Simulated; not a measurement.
# Dielectric response of Na2S (111) films, part 5 of 5

How well do thin antifluorite Na2S (111) films screen a perpendicular field?

Plane-wave DFT, PBE, built-in PAW (set soft_1); PAW set soft_1 (the session's first sound run).

So far. Step 26 (Band edges against the vacuum, levels PBE): The program warns that the averaged potential varies by 0.04 eV in the slab's middle, which these edges carry as an error. Step 27 (The bulk with HSE06): The gap is 3.48 eV.

## Step 28: Band edges against the vacuum, levels HSE06

This step: plane-wave DFT, PBE, built-in PAW (set soft_1); band edges against the vacuum, bulk levels by HSE06; PAW set soft_1.

System of this step: Na2S (111), 5 units. The cell holds 15 atoms: 10 Na and 5 S. Its edges and angles: a = 4.624 Å, b = 4.624 Å, c = 34.991 Å, α = 90.0°, β = 90.0°, γ = 120.0°. It derives from Na2S (antifluorite Na2S). Vacuum lies along c.

The same line-up with the hybrid's levels.

The input, align.yaml:

```yaml
surface:
  bulk: { run: bulk.run, levels_from: { run: bulk-hse.run } }
  slab: { run: rel5.run, axis: 3 }
  face: plus
  period: 3.77587
```

Launch:

```console
dft align-bands align.yaml -- --threads 4 --pin off
```

Numbers of over 12 decimals in the logs are rounded to 6 here.

Output:

```text
plus face
ionisation energy 4.708 eV
electron affinity 1.230 eV
  bulk: levels by hse06 on the potential of pbe; from 15.61 to 19.38 Å its average varies by 0.0363 eV and climbs by +0.0000; the bulk's density to 0.70 % (its layers are strained against the bulk's: take a thicker slab or side, or run the bulk at their strain); the bulk's run parts from the cell's at basis.xc_grid, basis.xc_grid of the levels' run
  vacuum: slopes by 0.0000 eV/Å; line-up 4.6465 eV
  of the bulk's run: of the levels' run: its band edges are its mesh's, and a band can turn off it. A run with kpoints.band_path: { path: [VBM, CBM], npoints: 1 } finds the zone's
[...]
```

Elapsed: 0.08 s, on 4 threads of Arm Neoverse V1, shared host.

Numbers from this step:

| Quantity | Value |
| --- | --- |
| ionisation energy | 4.708 eV |
| electron affinity | 1.230 eV |

Check by hand: ionisation energy less affinity, 4.71 − (1.23) = 3.48 eV, is the bulk gap at this level.

The program warns that the averaged potential varies by 0.04 eV in the slab's middle, which these edges carry as an error.

## Step 29: The same run with other settings

This step: plane-wave DFT, PBE, built-in PAW.

System of this step: Na2S (111), 2 units. The cell holds 6 atoms: 4 Na and 2 S. Its edges and angles: a = 4.624 Å, b = 4.624 Å, c = 23.664 Å, α = 90.0°, β = 90.0°, γ = 120.0°. It derives from Na2S (antifluorite Na2S). Vacuum lies along c.

An input spoilt on purpose, to show how the run answers: it repeats the earlier run at 0.1 V/Å, 2 units with kpoints.mp_grid.kspacing to 0.3, and scf.max_iter set to 80.

The input, input.yaml:

```yaml
crystal:
  lattice:
    - [4.6244783498, -2.9e-09, 0.0]
    - [-2.3122391724, 4.0049157316, 0.0]
    - [0.0, 0.0, 23.6638061408]
  atoms:
    - { symbol: Na, position: [0.6666666667, 0.3333333333, 0.38328341] }
    - { symbol: S, position: [0.3333333333, 0.6666666667, 0.41869218] }
    - { symbol: Na, position: [0.0, 0.0, 0.46083405] }
    - { symbol: Na, position: [0.3333333333, 0.6666666667, 0.5391659494] }
    - { symbol: S, position: [0.0, 0.0, 0.5813078215] }
    - { symbol: Na, position: [0.6666666667, 0.3333333333, 0.6167165891] }
kpoints:
  mp_grid: { grid: [6, 6, 1], kspacing: 0.3 }
hamiltonian:
  xc: pbe
  pseudopotentials: { kind: paw, paw: { folder: soft_1 } }
scf:
  occupations: { method: fixed }
  convergence: { dr2_threshold: 1.0e-10 }
  max_iter: 80
efield:
  axis: 3
  dipole_correction: true
  ramp_position: 0.97
  ramp_width: 0.06
  amplitude: 0.1
output:
  write_potential: true
  write_density: true
  volumetric_format: npy
```

Launch:

```console
dft run input.yaml --threads 4 --pin off --max-ram 8192MiB --backend cpu --events-out ev --progress --plain --runs-dir out
```

Output:

```text
Error: invalid value for `kpoints.mp_grid.kspacing`: mutually exclusive with `grid` — set one or the other
```

The job ended after 0.05 s (4 threads; peak memory 0.058 GiB).

The input was rejected at the start.

The program's message: “Error: invalid value for `kpoints.mp_grid.kspacing`: mutually exclusive with `grid` — set one or the other”

The fault put into the input: a mesh and a spacing both set.

## Step 30: A changed input

This step: plane-wave DFT, PBE, built-in PAW (set soft_1).

An input spoilt on purpose, to show how the run answers: it repeats the earlier run at 0.1 V/Å, 2 units with efield.axis from 3 to 1, and scf.max_iter set to 100.

input.yaml, as its differences from that of step 29:

```diff
@@ -13,3 +13,3 @@
 kpoints:
-  mp_grid: { grid: [6, 6, 1], kspacing: 0.3 }
+  mp_grid: { grid: [6, 6, 1] }
 hamiltonian:
@@ -20,5 +20,5 @@
   convergence: { dr2_threshold: 1.0e-10 }
-  max_iter: 80
+  max_iter: 100
 efield:
-  axis: 3
+  axis: 1
   dipole_correction: true
```

Output:

```text
Engine: dft, aarch64-unknown-linux-gnu
Pseudopotentials: kind: paw
Pseudopotential: Na, paw, valence charge 9, recommended cutoff 420 eV (normal), soft_1/Na.paw
Pseudopotential: S, paw, valence charge 6, recommended cutoff 420 eV (normal), soft_1/S.paw
Functional definition: PBE
  parameter kappa = 0.804
  parameter beta = 0.066725
  exchange = pbe_x(kappa = kappa, mu = beta*pi^2/3)
  correlation = pbe_c(beta = beta)
Crystal: 6 atoms, lattice volume = 438.269 Å³
Basis set: ecut = 420 eV, 8617 PW (Γ)
Bands: 30, of which v1, the nominal top of the filled ones, is band 24 counted from 1 (23 counted from 0)
Symmetry: 2 space group operations
k-points: 13 of 36 (time reversal used)
Non-local potential: Na, projectors of the file, l = 0: 3, l = 1: 2, l = 2: 1
Non-local potential: S, projectors of the file, l = 0: 2, l = 1: 2, l = 2: 1
PAW form: soft (Blöchl's): semilocal exchange-correlation on the pseudo side does not see the compensation charge
PAW one-centre angular grid: Na, 110 points (default); XC on 64 Gauss nodes
PAW one-centre angular grid: S, 110 points (default); XC on 64 Gauss nodes
Initial density: superposition of atomic densities (neutral atoms: chi_scale 0, normalization atom, screened)
Initial wavefunctions: pseudopotential atomic-orbital guess
Functional: x = pbe(κ = 0.804, μ = 0.219515), c = pbe(β = 0.066725)
Error: efield: ion 2 (Na) at fractional coordinate 0.0000 along the field axis lies inside the sawtooth ramp with 2 of the planes that the density is read on at each end, [0.9075, 0.0925] — the ramp must sit in vacuum (an ion there feels the fictitious reversed slope); set or move the ramp (efield.ramp_position / ramp_width) or move the geometry
```

Elapsed: 0.44 s, on 4 threads; peak memory 0.33 GiB.

The input was rejected at the start.

The program's message: “Error: efield: ion 2 (Na) at fractional coordinate 0.0000 along the field axis lies inside the sawtooth ramp with 2 of the planes that the density is read on at each end, [0.9075, 0.0925] — the ramp m …”

The fault put into the input: the field along an axis without vacuum.

## Step 31: Results

```yaml
electronic_eps_from_the_thickness_series: 3.49
static_eps_from_the_thickness_series: 7.11
local_electronic_eps_middle_of_5_units: 3.49
ionisation_energy_levels_by_pbe: 3.99 eV
electron_affinity_levels_by_pbe: 1.50 eV
ionisation_energy_levels_by_hse06: 4.71 eV
electron_affinity_levels_by_hse06: 1.23 eV
```

What this shows: The films give an electronic ε of 3.49 and a static ε of 7.11. The slope of the series and the field inside the thickest film give 3.49 and 3.49, in agreement. Ions raise ε from 3.49 to 7.11. HSE06 levels deepen the valence edge by 0.72 eV on the same PBE surface dipole. The alignment warns that the averaged potential still varies by 0.04 eV in the slab's middle, which the band edges carry as an error. The in-plane lattice constants are held at typed bulk values. Semilocal functionals tend to overestimate the electronic ε a little.

[Logs are printed without paths, hosts, clocks, repeated set-up lines and the standing remarks that a program may print on its own settings, such as how far it seeks lower states.]

[Hosts, paths, dates, database ids (printed as entryN), source tags and the programs' standing remarks are cut or masked in the printed files.]

[Maps of the electrostatic potential energy from the program leave out the sawtooth potential of an applied field or a dipole correction, so their vacuum need not be flat; planar profiles and work functions include it.]
